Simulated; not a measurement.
**How settings change the result for random fluorite-type alloy of CaF2 and CdF2 (96 atoms)**

One fixed geometry of random fluorite-type alloy of CaF2 and CdF2 (96 atoms) is solved on a ladder of settings. A setting counts as converged where the r.m.s. difference of forces stays under 1 % of the r.m.s. force.

Method: Kohn-Sham DFT, PBE, PAW (set soft_2), plane waves.

**1. Set-up**

The cell holds 96 atoms: 24 Ca, 64 F and 8 Cd. Cell: a = 10.889 Å, b = 10.889 Å, c = 10.889 Å, α = 90.0°, β = 90.0°, γ = 90.0°. It derives from CaF2 (fluorite-type) and CdF2, repeated 2×2×2. Fluorite-type CaF2, 2 x 2 x 2 conventional cells, 8 of 32 Ca sites given to Cd at random (x = 0.250), lattice by Vegard's rule (a = 5.445 Å); every coordinate displaced by a Gaussian of 0.09 Å.

What the set-up can't give: The host structure and its lattice constant were typed by rule, without a check against the phase diagram. Only the Γ point is sampled in the main run, in a cell whose shortest periodic width is 11 Å.

**2. Plane-wave single point**

This run is the reference for what follows, at a cutoff of 420 eV.

input.yaml reads:

```yaml
crystal:
  lattice:
    - [10.8894, 0.0, 0.0]
    - [0.0, 10.8894, 0.0]
    - [0.0, 0.0, 10.8894]
  atoms:
    - { symbol: Ca, position: [0.99783, 0.99578, 0.99434] }
    - { symbol: F, position: [0.12148, 0.12205, 0.12148] }
    - { symbol: F, position: [0.3689, 0.37627, 0.37205] }
    - { symbol: Ca, position: [0.99106, 0.24034, 0.23878] }
    - { symbol: F, position: [0.14019, 0.37774, 0.38028] }
    - { symbol: F, position: [0.36474, 0.1243, 0.14669] }
    - { symbol: Ca, position: [0.25046, 0.0027, 0.24395] }
    - { symbol: F, position: [0.3904, 0.12811, 0.36248] }
    - { symbol: F, position: [0.12032, 0.38619, 0.12991] }
    - { symbol: Ca, position: [0.25599, 0.24726, 0.98742] }
    - { symbol: F, position: [0.36768, 0.3603, 0.12771] }
    - { symbol: F, position: [0.11483, 0.1149, 0.37952] }
    - { symbol: Ca, position: [0.00577, 0.01055, 0.50083] }
    - { symbol: F, position: [0.13185, 0.1279, 0.62748] }
    - { symbol: F, position: [0.36185, 0.36521, 0.88159] }
    - { symbol: Ca, position: [0.00688, 0.24082, 0.76359] }
    - { symbol: F, position: [0.11575, 0.3665, 0.87479] }
    - { symbol: F, position: [0.37137, 0.11476, 0.62486] }
    - { symbol: Ca, position: [0.2495, 0.01203, 0.75575] }
    - { symbol: F, position: [0.37975, 0.11987, 0.87972] }
    - { symbol: F, position: [0.13228, 0.37534, 0.62427] }
    - { symbol: Ca, position: [0.24368, 0.25465, 0.50403] }
    - { symbol: F, position: [0.36791, 0.37833, 0.62572] }
    - { symbol: F, position: [0.12785, 0.11572, 0.88741] }
    - { symbol: Ca, position: [0.99983, 0.50107, 0.99978] }
    - { symbol: F, position: [0.13426, 0.62655, 0.12432] }
    - { symbol: F, position: [0.36601, 0.87568, 0.38024] }
    - { symbol: Ca, position: [0.00971, 0.74151, 0.26109] }
    - { symbol: F, position: [0.12277, 0.87318, 0.3577] }
    - { symbol: F, position: [0.36548, 0.61167, 0.12314] }
    - { symbol: Ca, position: [0.24469, 0.50501, 0.24594] }
    - { symbol: F, position: [0.36753, 0.62878, 0.3772] }
    - { symbol: F, position: [0.12423, 0.88931, 0.11378] }
    - { symbol: Cd, position: [0.25769, 0.75697, 0.99985] }
    - { symbol: F, position: [0.36845, 0.86657, 0.11472] }
    - { symbol: F, position: [0.11488, 0.6479, 0.36896] }
    - { symbol: Cd, position: [0.00283, 0.49254, 0.49127] }
    - { symbol: F, position: [0.13207, 0.62357, 0.61965] }
    - { symbol: F, position: [0.37563, 0.85955, 0.88016] }
    - { symbol: Cd, position: [0.99788, 0.74323, 0.75955] }
    - { symbol: F, position: [0.1308, 0.87737, 0.86094] }
    - { symbol: F, position: [0.3858, 0.63718, 0.61782] }
    - { symbol: Ca, position: [0.24977, 0.50075, 0.74197] }
    - { symbol: F, position: [0.37553, 0.6361, 0.87019] }
    - { symbol: F, position: [0.1379, 0.88337, 0.62396] }
    - { symbol: Ca, position: [0.25376, 0.75572, 0.49462] }
    - { symbol: F, position: [0.37229, 0.88185, 0.63621] }
    - { symbol: F, position: [0.1147, 0.61306, 0.87494] }
    - { symbol: Ca, position: [0.49671, 0.00658, 0.99869] }
    - { symbol: F, position: [0.62037, 0.12589, 0.12758] }
    - { symbol: F, position: [0.87142, 0.39783, 0.3687] }
    - { symbol: Ca, position: [0.49964, 0.2406, 0.25279] }
    - { symbol: F, position: [0.62089, 0.36885, 0.37544] }
    - { symbol: F, position: [0.87636, 0.12553, 0.13095] }
    - { symbol: Ca, position: [0.74389, 0.99808, 0.24213] }
    - { symbol: F, position: [0.86027, 0.12215, 0.37715] }
    - { symbol: F, position: [0.63178, 0.37305, 0.12572] }
    - { symbol: Ca, position: [0.74971, 0.23656, 0.99846] }
    - { symbol: F, position: [0.87485, 0.3618, 0.11667] }
    - { symbol: F, position: [0.61239, 0.12314, 0.36814] }
    - { symbol: Cd, position: [0.49618, 0.99812, 0.50349] }
    - { symbol: F, position: [0.61601, 0.10343, 0.63736] }
    - { symbol: F, position: [0.8781, 0.36119, 0.89011] }
    - { symbol: Ca, position: [0.50772, 0.23957, 0.73418] }
    - { symbol: F, position: [0.63758, 0.36722, 0.87617] }
    - { symbol: F, position: [0.87735, 0.12511, 0.62402] }
    - { symbol: Cd, position: [0.74702, 0.99731, 0.74834] }
    - { symbol: F, position: [0.87416, 0.132, 0.8711] }
    - { symbol: F, position: [0.61046, 0.36495, 0.63055] }
    - { symbol: Ca, position: [0.74847, 0.26022, 0.4845] }
    - { symbol: F, position: [0.88713, 0.3593, 0.62495] }
    - { symbol: F, position: [0.62557, 0.12225, 0.86558] }
    - { symbol: Cd, position: [0.50323, 0.50059, 0.99206] }
    - { symbol: F, position: [0.62596, 0.60878, 0.14382] }
    - { symbol: F, position: [0.86591, 0.86139, 0.37674] }
    - { symbol: Ca, position: [0.50157, 0.74964, 0.24239] }
    - { symbol: F, position: [0.6416, 0.8836, 0.38455] }
    - { symbol: F, position: [0.86693, 0.62233, 0.13264] }
    [... 12 atom lines left out ...]
    - { symbol: Ca, position: [0.75943, 0.50498, 0.75304] }
    - { symbol: F, position: [0.86934, 0.62683, 0.88032] }
    - { symbol: F, position: [0.62566, 0.88557, 0.6125] }
    - { symbol: Ca, position: [0.75455, 0.75079, 0.49064] }
    - { symbol: F, position: [0.87038, 0.87526, 0.62239] }
    - { symbol: F, position: [0.6296, 0.61926, 0.87473] }
kpoints:
  mp_grid: { grid: [1, 1, 1] }
hamiltonian:
  xc: pbe
scf:
  occupations: { method: fixed }
output:
  forces: true
  stress: true
  populations: intrinsic
  dos:
    method: { smearing: { sigma: 0.08 } }
    de: 0.1
    projected: { site_lists: { Ca: [Ca], Cd: [Cd], F: [F] } }
  eigenvalues: true
  write_density: true
  write_potential: true
  volumetric_format: npy
```

The run is started by

```bash
> dft run input.yaml --threads 4 --pin off --max-ram 8192MiB --backend cpu --events-out ev --progress --plain --runs-dir out
```

Numbers of over 12 decimals in the logs are rounded to 6 here.

Log:

```text
Engine: dft, aarch64-unknown-linux-gnu
Pseudopotentials: kind: paw
Pseudopotential: Ca, paw, valence charge 10, recommended cutoff 420 eV (normal), Ca.paw
Pseudopotential: F, paw, valence charge 7, recommended cutoff 420 eV (normal), F.paw
Pseudopotential: Cd, paw, valence charge 20, recommended cutoff 420 eV (normal), Cd.paw
Functional definition: PBE
  parameter kappa = 0.804
  parameter beta = 0.066725
  exchange = pbe_x(kappa = kappa, mu = beta*pi^2/3)
  correlation = pbe_c(beta = beta)
Crystal: 96 atoms, lattice volume = 1291.255 Å³
Basis set: ecut = 420 eV, 25341 PW (Γ), exchange–correlation on 150×150×150 points (8 copies of the dense FFT grid, shifted against one another)
Bands: 520, of which v1, the nominal top of the filled ones, is band 424 counted from 1 (423 counted from 0)
Symmetry: 1 space group operations
Space group: P1 (ITA 1), of the structure as read, at distance tolerance 1.1e-4 Å
k-points: 1
Non-local potential: Ca, projectors of the file, l = 0: 3, l = 1: 2, l = 2: 2
Non-local potential: F, projectors of the file, l = 0: 2, l = 1: 2, l = 2: 1
Non-local potential: Cd, projectors of the file, l = 0: 3, l = 1: 2, l = 2: 2, l = 3: 1
PAW form: soft (Blöchl's): semilocal exchange-correlation on the pseudo side does not see the compensation charge
PAW one-centre angular grid: Ca, 110 points (default); XC on 64 Gauss nodes
PAW one-centre angular grid: F, 110 points (default); XC on 64 Gauss nodes
PAW one-centre angular grid: Cd, 590 points (default); XC on 64 Gauss nodes
Initial density: superposition of atomic densities (neutral atoms: chi_scale 0, normalization atom), corrected by the library's trained network
Initial wavefunctions: pseudopotential atomic-orbital guess
Functional: x = pbe(κ = 0.804, μ = 0.219515), c = pbe(β = 0.066725)
SCF iter   1: F=—  HF=-161524.522920 eV  |F-HF|=—  |Δ(HF+E_count)|=         —  Δρ=1.18e-3  dr2=1.59e-2  ethr=1.77e-3  ⟨swp⟩=5.0  Hψ=1654  notcnv=0  defer=94
preconditioner: auto → Resta (q_TF=auto, 2.544 Å⁻¹)  ε∞=3.7  [insulator: Δε(μ)=4.227 eV  Ē_g=17.208 eV  n_scr=364 (ndim 8)  ℏωp=28.0 eV  f_vac=0.125  ε∞_Penn≈3.7]
SCF iter   2: F=—  HF=-161524.530417 eV  |F-HF|=—  |Δ(HF+E_count)|=   7.50e-3  Δρ=5.87e-4  dr2=4.32e-3  ethr=1.88e-6  ⟨swp⟩=3.0  Hψ=992  notcnv=0  defer=94
SCF iter   3: F=—  HF=-161524.532223 eV  |F-HF|=—  |Δ(HF+E_count)|=   1.81e-3  Δρ=2.52e-4  dr2=1.39e-3  ethr=5.09e-7  ⟨swp⟩=2.0  Hψ=796  notcnv=0  defer=94
SCF iter   4: F=—  HF=-161524.532378 eV  |F-HF|=—  |Δ(HF+E_count)|=   1.55e-4  Δρ=7.36e-5  dr2=7.88e-5  ethr=1.63e-7  ⟨swp⟩=2.0  Hψ=659  notcnv=0  defer=94
SCF iter   5: F=—  HF=-161524.528469 eV  |F-HF|=—  |Δ(HF+E_count)|=   3.91e-3  Δρ=4.62e-5  dr2=1.82e-5  ethr=9.29e-9  ⟨swp⟩=2.0  Hψ=799  notcnv=0  defer=91
SCF iter   6: F=—  HF=-161524.528473 eV  |F-HF|=—  |Δ(HF+E_count)|=   4.41e-6  Δρ=1.95e-5  dr2=3.32e-6  ethr=2.15e-9  ⟨swp⟩=2.0  Hψ=799  notcnv=0  defer=91
SCF iter   7: F=—  HF=-161524.528474 eV  |F-HF|=—  |Δ(HF+E_count)|=   1.22e-6  Δρ=4.57e-6  dr2=2.60e-7  ethr=3.92e-10  ⟨swp⟩=2.0  Hψ=782  notcnv=0  defer=91
SCF iter   8: F=-161524.528475 eV  HF=-161524.528475 eV  |F-HF|=5.18e-9  |Δ(HF+E_count)|=   4.39e-7  Δρ=2.78e-6  dr2=6.85e-8  ethr=1.18e-11  ⟨swp⟩=20.0  Hψ=4588  notcnv=0
SCF 1 converged in 8 iterations: F = -161524.528475 eV  dr2 = 6.85e-8
  greatest PAW one-centre occupation: 1.001 electrons in one spin orbital (limit 2), on the Cd atom at site 78 (counted from 0), in its partial waves of l = 1
SCF converged after 8 iterations
Free energy (F): -161524.528475 eV
Harris-Foulkes:  -161524.528475 eV  (|F-HF|=5.18e-9)
Internal energy: -161524.528475 eV  (E = F + TS)
E sigma→0 (E₀):  -161524.528475 eV
Fermi energy:    4.739305 eV
--- Per-component energies (eV) ---
  E_band       = -8514.528960
  E_kinetic    = 24037.349826
  E_local      = -82772.901947  (includes V_loc(G=0)·N_el)
  E_nonlocal   = 6523.193453
  E_hartree    = 33172.376155
  E_xc         = -9865.573705
  E_vxc        = -12493.516543  (∫ρ·V_xc dr)
  E_paw        = -66137.919524  (= ΣΔE_a)
  E_vpaw       = -10153.528510  (= ΣTr[D̂ρ^β])
  E_aug_tail   = 0.132294  (compensation charges beyond the density's cutoff)
  E_ewald      = -66481.185026
  E_smearing   = -0.000000  (= −TS)
  E_closure    = -0.000000  (closes the sum)
  Σ components = -161524.528475   (vs F -161524.528475, Δ=0.00e0)
--- Forces (eV/Å), atoms counted from 1 ---
  atom   1  Ca     0.11346459    -0.16084420     0.42350659
  atom   2  F     -0.05595930     0.57362035     0.22397255
  atom   3  F      0.53279848    -0.02481793     0.51968040
  atom   4  Ca     0.87245295     0.84402801     0.46778051
  atom   5  F     -1.10608906     0.03846925    -0.19935122
  atom   6  F      0.69017471    -0.10982266    -2.09770543
  atom   7  Ca    -0.82600436    -0.54871865     0.71879692
  atom   8  F     -1.59970461    -0.81544564     1.79257143
  atom   9  F     -0.19300933    -0.54735952    -0.15145841
  atom  10  Ca    -1.00348729    -0.01607999     2.07182516
  atom  11  F      0.36550322     0.45715776    -0.38210762
  atom  12  F      0.73443059     1.05824426    -0.63379335
  atom  13  Ca    -1.00473578    -1.51538768     0.48516245
  atom  14  F     -0.29725615     0.23433086     0.29974534
[...]
atom  95  F      0.42647401     0.02400959     0.70009981
  atom  96  F     -0.40654539     0.24921106     0.00413120
  max |Σ_I F_I| component: 1.44e-4 eV/Å
--- Stress (GPa, compression-positive) ---
        5.803494       0.351805      -0.219166
        0.351805       5.754221      -0.726738
       -0.219166      -0.726738       5.532162
  P = ⅓ Tr σ = 5.6966 GPa (56.966 kbar)
--- Band table (eV) ---
  k-point 0: bands = ["-94.7545", "-94.5297", "-94.3539", "-94.2429", [... 504 levels ...], "14.2133", "14.2263", "14.2575", "14.2673", "14.3145", "14.3261", "14.3470", "14.3747", "14.3837", "14.3876", "14.4180", "14.4381"]
--- intrinsic populations: 96 sites ---
  site symbol       q [e]
     0     Ca      8.2619
     1      F      7.8718
     2      F      7.8694
[...]
95      F      7.8020
  spilling = 0.000000 (of n_electrons = 848.000000)
```

Run time: 36 s. Hardware: 4 threads of Arm Neoverse V1, shared host; peak memory 2 GiB; 2.2 min of CPU time.

The column dr2 measures how far the density is from self-consistency, as an energy; F and HF (Harris–Foulkes) agree once it is small.

Read from the output:

```
free energy                                      : -161524.5285 eV
free energy per atom                             : -1682.5472 eV/atom
SCF cycles                                       : 8
pressure                                         : 5.697 GPa
r.m.s. force component                           : 0.7893 eV/Å
longest force                                    : 4.081 eV/Å
Fermi energy                                     : 4.739 eV
gap (highest filled to lowest empty level) : 4.24 eV
```

The r.m.s. force component of 0.79 eV/Å and the pressure of 5.7 GPa set the scale for the differences below.

**3. Cutoff 600 eV**

A higher cutoff tests whether the basis of the reference is converged. It goes from 420 to 600 eV.

input.yaml, the sections that differ from step 2:

```yaml
output:
  forces: true
  stress: true
  populations: true
  dos:
    method: { smearing: { sigma: 0.15 } }
    de: 0.1
    projected: { site_lists: { Ca: [Ca], Cd: [Cd], F: [F] } }
  eigenvalues: true
basis:
  ecutwfc: "600 eV"
# crystal, kpoints, hamiltonian, scf: as in step 2
```

Log:

```text
[...]
Crystal: 96 atoms, lattice volume = 1291.255 Å³
Basis set: ecut = 600 eV, 43147 PW (Γ), exchange–correlation on 180×180×180 points (8 copies of the dense FFT grid, shifted against one another)
Bands: 520, of which v1, the nominal top of the filled ones, is band 424 counted from 1 (423 counted from 0)
Symmetry: 1 space group operations
[...]
k-points: 1
[...]
SCF iter   1: F=—  HF=-161524.865681 eV  |F-HF|=—  |Δ(HF+E_count)|=         —  Δρ=1.46e-3  dr2=1.81e-2  ethr=1.77e-3  ⟨swp⟩=5.0  Hψ=1654  notcnv=0  defer=94
[...]
SCF iter   7: F=—  HF=-161524.873449 eV  |F-HF|=—  |Δ(HF+E_count)|=   5.11e-7  Δρ=4.41e-6  dr2=2.46e-7  ethr=4.48e-10  ⟨swp⟩=2.0  Hψ=785  notcnv=0  defer=93
SCF iter   8: F=-161524.873450 eV  HF=-161524.873450 eV  |F-HF|=4.51e-9  |Δ(HF+E_count)|=   4.60e-7  Δρ=3.07e-6  dr2=8.26e-8  ethr=1.18e-11  ⟨swp⟩=16.0  Hψ=3445  notcnv=0
SCF 1 converged in 8 iterations: F = -161524.873450 eV  dr2 = 8.26e-8
[...]
SCF converged after 8 iterations
Free energy (F): -161524.873450 eV
[...]
Internal energy: -161524.873450 eV  (E = F + TS)
E sigma→0 (E₀):  -161524.873450 eV
Fermi energy:    4.739629 eV
[...]
Σ components = -161524.873450   (vs F -161524.873450, Δ=0.00e0)
--- Forces (eV/Å), atoms counted from 1 ---
  atom   1  Ca     0.11335630    -0.16057585     0.42331362
  atom   2  F     -0.05597734     0.57339516     0.22397214
  atom   3  F      0.53346312    -0.02486675     0.51948435
  atom   4  Ca     0.87276196     0.84414754     0.46806512
[...]
atom  96  F     -0.40630853     0.24862573     0.00360421
  max |Σ_I F_I| component: 1.23e-4 eV/Å
--- Stress (GPa, compression-positive) ---
        5.797051       0.351991      -0.219637
        0.351991       5.749355      -0.727004
       -0.219637      -0.727004       5.526295
  P = ⅓ Tr σ = 5.6909 GPa (56.909 kbar)
--- Band table (eV) ---
[...]
--- Löwdin populations: 96 sites ---
  site symbol       q [e]
     0     Ca      8.2618
     1      F      7.7674
     2      F      7.7669
[...]
95      F      7.7237
  spilling = 0.007303 (of n_electrons = 848.000000)
```

Elapsed: 53 s, on 4 threads; peak memory 3.1 GiB.

Forces differ from the reference by 0.45 meV/Å r.m.s., 0.057 % of their size, well within a tolerance of 1 %; the energy by -3.6 meV/atom. It took 53 s and 8 cycles; the reference's time can't be set against it, since the two runs asked for unlike analyses.

**4. Dispersion D3(BJ)+ATM**

Semilocal functionals miss long-range dispersion, so a term for it is added. Such a term doesn't depend on the density, so the levels stay.

This step: Kohn-Sham DFT, PBE+D3(BJ) with three-body term, PAW (set soft_2), plane waves.

input.yaml: that of step 3 with these lines changed.

```diff
@@ -11,2 +11,3 @@
   xc: pbe
+  dispersion: d3bjatm
 scf:
@@ -22,3 +23 @@
   eigenvalues: true
-basis:
-  ecutwfc: "600 eV"
```

Log:

```text
[...]
Crystal: 96 atoms, lattice volume = 1291.255 Å³
Basis set: ecut = 420 eV, 25341 PW (Γ), exchange–correlation on 150×150×150 points (8 copies of the dense FFT grid, shifted against one another)
Bands: 520, of which v1, the nominal top of the filled ones, is band 424 counted from 1 (423 counted from 0)
Symmetry: 1 space group operations
[...]
k-points: 1
[...]
SCF iter   1: F=—  HF=-161538.929673 eV  |F-HF|=—  |Δ(HF+E_count)|=         —  Δρ=1.18e-3  dr2=1.59e-2  ethr=1.77e-3  ⟨swp⟩=5.0  Hψ=1654  notcnv=0  defer=94
[...]
SCF iter   7: F=—  HF=-161538.935227 eV  |F-HF|=—  |Δ(HF+E_count)|=   1.22e-6  Δρ=4.57e-6  dr2=2.60e-7  ethr=3.92e-10  ⟨swp⟩=2.0  Hψ=782  notcnv=0  defer=91
SCF iter   8: F=-161538.935227 eV  HF=-161538.935227 eV  |F-HF|=5.09e-9  |Δ(HF+E_count)|=   4.39e-7  Δρ=2.78e-6  dr2=6.86e-8  ethr=1.18e-11  ⟨swp⟩=16.0  Hψ=3265  notcnv=0
SCF 1 converged in 8 iterations: F = -161538.935227 eV  dr2 = 6.86e-8
[...]
SCF converged after 8 iterations
Free energy (F): -161538.935227 eV
[...]
Internal energy: -161538.935227 eV  (E = F + TS)
E sigma→0 (E₀):  -161538.935227 eV
Fermi energy:    4.739305 eV
[...]
Σ components = -161538.935227   (vs F -161538.935227, Δ=0.00e0)
--- Forces (eV/Å), atoms counted from 1 ---
  atom   1  Ca     0.11245344    -0.16854743     0.41963703
  atom   2  F     -0.05558786     0.57405943     0.22259184
  atom   3  F      0.53349613    -0.02522517     0.51988201
  atom   4  Ca     0.87232475     0.84828884     0.46608175
[...]
atom  96  F     -0.40654755     0.25020399     0.00570808
  max |Σ_I F_I| component: 1.36e-4 eV/Å
--- Stress (GPa, compression-positive) ---
        4.095545       0.353089      -0.220126
        0.353089       4.046383      -0.726848
       -0.220126      -0.726848       3.823099
  P = ⅓ Tr σ = 3.9883 GPa (39.883 kbar)
--- Band table (eV) ---
[...]
--- Löwdin populations: 96 sites ---
  site symbol       q [e]
     0     Ca      8.2617
     1      F      7.7680
     2      F      7.7675
[...]
95      F      7.7243
  spilling = 0.007265 (of n_electrons = 848.000000)
```

Wall time 32 s (4 threads); peak memory 2 GiB.

Forces differ from the reference by 1.8 meV/Å r.m.s., 0.23 % of their size; the pressure by -1.7 GPa.

[end of part 1 of 2]

[Logs are printed without paths, hosts, clocks, repeated set-up lines and the standing remarks that a program may print on its own settings, such as how far it seeks lower states.]

[Hosts, paths, dates, database ids (printed as entryN), source tags and the programs' standing remarks are cut or masked in the printed files.]
